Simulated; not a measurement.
# SnPt (model cell, started as wurtzite), mode at Γ of 73.6i cm⁻¹, pattern of space group no. 164: energy from the parent against largest atomic shift, fitted and tested on a withheld row

System: SnPt (model cell, started as wurtzite), mode at Γ of 73.6i cm⁻¹, pattern of space group no. 164, 2 Pt and 2 Sn in the cell. Cell as run: a = 4.553, b = 4.553, c = 5.256 Å, angles 90.0, 90.0, 120.0°, 4 atoms. From the study “SnPt (model cell, started as wurtzite): following an unstable mode”.

Method: DFT LDA, scalar-relativistic, plane waves, PAW. Settings shared by all rows: cutoff 420 eV, Methfessel-Paxton occupations, smearing width 0.15 eV. Each path keeps the symmetry of its pattern, so a lower phase may lie along a pattern not tried. Spin-orbit coupling is left out, which can matter for the heavy elements here. A phonon run warned that its eigensolver left some bands unconverged in a pass. The starting cell was built on a prototype and not taken from a measurement, so the phase need not exist.

Computed values, one withheld:

```
largest atomic shift (Å)  energy from the parent (meV/atom)
                       0                                0.0
                    0.04                                  ?
                    0.08                               -8.4
                    0.14                              -22.8
                    0.22                              -43.5
                    0.32                              -56.4
                    0.45                              -20.3
                     0.6                              113.7
```

Q: Fit the rows given and predict the energy from the parent at largest atomic shift = 0.04 Å.

**Law.** Measured from the parent, where it is zero, the energy is expanded in even powers of the amplitude, as for a mode whose two signs are alike. In symbols, E = c2 u² + c4 u⁴ + c6 u⁶, with energy from the parent in meV/atom.

**Fit.** Least squares on 6 rows gives c2 = -1210.46, c4 = 7111.01 and c6 = -7977.14.

```
largest atomic shift (Å)  computed     fit  computed − fit
                    0.08      -8.4   -7.46           -0.94
                    0.14     -22.8  -21.05           -1.75
                    0.22     -43.5  -42.83           -0.67
                    0.32     -56.4  -57.95            1.55
                    0.45     -20.3  -19.76           -0.54
                     0.6     113.7  113.64            0.06
```

The quadratic term is negative, so the parent is unstable along this mode; the fit's minimum lies at u = 0.321 Å, 58 meV/atom down.

**Prediction.** At largest atomic shift = 0.04 Å the law predicts -1.92 meV/atom. The computed value is -2.3 meV/atom, 0.38 below the prediction. The row lies between zero, where the law vanishes, and the first fitted row, so this is an interpolation. The miss is smaller than the rms residual of the fit, 1.09.

Measured cost of this study's runs, whether or not they are used above (LDA, SnPt, 4 atoms, cutoff 420 eV), all on 4 threads of Arm Neoverse N1, shared host:

| run | k-mesh | q-mesh | runs | wall time |
| --- | --- | --- | --- | --- |
| SCF | 6×6×4 | – | 1 | 5.9 s |
| cell relaxation | 6×6×4 | – | 1 | 78 s |
| cell relaxation | 9×9×8 | – | 1 | 44 s |
| cell relaxation | 10×10×8 | – | 1 | 40 s |
| DFPT phonons | 10×10×8 | – | 1 | 4.1 min |
| DFPT phonons | 10×10×8 | 2×2×2 | 1 | 15 min |
| SCF | 10×10×8 | – | 8 | 6.9 to 14 s each |

[Logs are printed without paths, hosts, clocks, repeated set-up lines and the standing remarks that a program may print on its own settings, such as how far it seeks lower states.]

[Hosts, paths, dates, database ids (printed as entryN), source tags and the programs' standing remarks are cut or masked in the printed files.]
